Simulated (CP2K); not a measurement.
Consider fluorocyclopropane at its PBE geometry (Å).

```xyz
9

F     1.4691   -0.3377   -1.2230
C     0.8215   -0.0910   -0.0097
C    -0.5343   -0.6917    0.1801
C    -0.3719    0.8103   -0.0428
H     1.5386   -0.0490    0.8103
H    -0.8045   -1.0592    1.1690
H    -0.9293   -1.2699   -0.6536
H    -0.6592    1.1940   -1.0202
H    -0.5300    1.4941    0.7899
```

Method: CP2K XAS_TDP, all-electron GAPW, PBEh(45%), aug-cc-pVDZ, TDA, GW2X-corrected core level, no relativity.

**Question.** Predict the bright core excitations at the C K edge.

Leading lines: C2 291.67 eV and C3 290.30 eV. The leading line of an atom is its first one with 35 % of the strongest within 2.5 eV of its lowest line over the strength cut. Core ionisation energies at this level: C2 294.48 and C3 292.32 eV.

The first six lines of each atom with a strength over 0.0015:

```csv
atom,energy (eV),states,"strength, one atom",above the computed threshold
"C2 (bonded to 2 C, F and H)",291.67,1,0.0477,
,292.68,1,0.0113,
,293.48,1,0.0017,
,293.56,1,0.0448,
,294.73,2,0.0105,yes
,294.87,1,0.0053,yes
"C3 (bonded to 2 C and 2 H), 2 alike",290.30,1,0.0088,
,290.60,1,0.0127,
,291.01,1,0.0159,
,291.42,1,0.0040,
,291.62,1,0.0193,
,291.91,1,0.0043,
```

Lines are vertical, at one geometry, with no vibrational structure. GW2X ionisation energies and lines can be off by 1 to 2 eV either way, and a good line position may hide errors that cancel. These values hold no scalar relativity, about 0.1 eV for C 1s. Rydberg lines, and the discretised continuum above threshold, depend on the basis and the box.

The run (CP2K, core-level spectrum, PBEh(45%), all-electron, C3H5F, 9 atoms, basis aug-cc-pVDZ) took 17 s on 2 threads of Arm Neoverse V1, shared host.

[Banner, clock and machine lines of the logs are left out without a mark of their own.]

[Logs are printed without paths, hosts, clocks, repeated set-up lines and the standing remarks that a program may print on its own settings, such as how far it seeks lower states.]

[Hosts, paths, dates, database ids (printed as entryN), source tags and the programs' standing remarks are cut or masked in the printed files.]
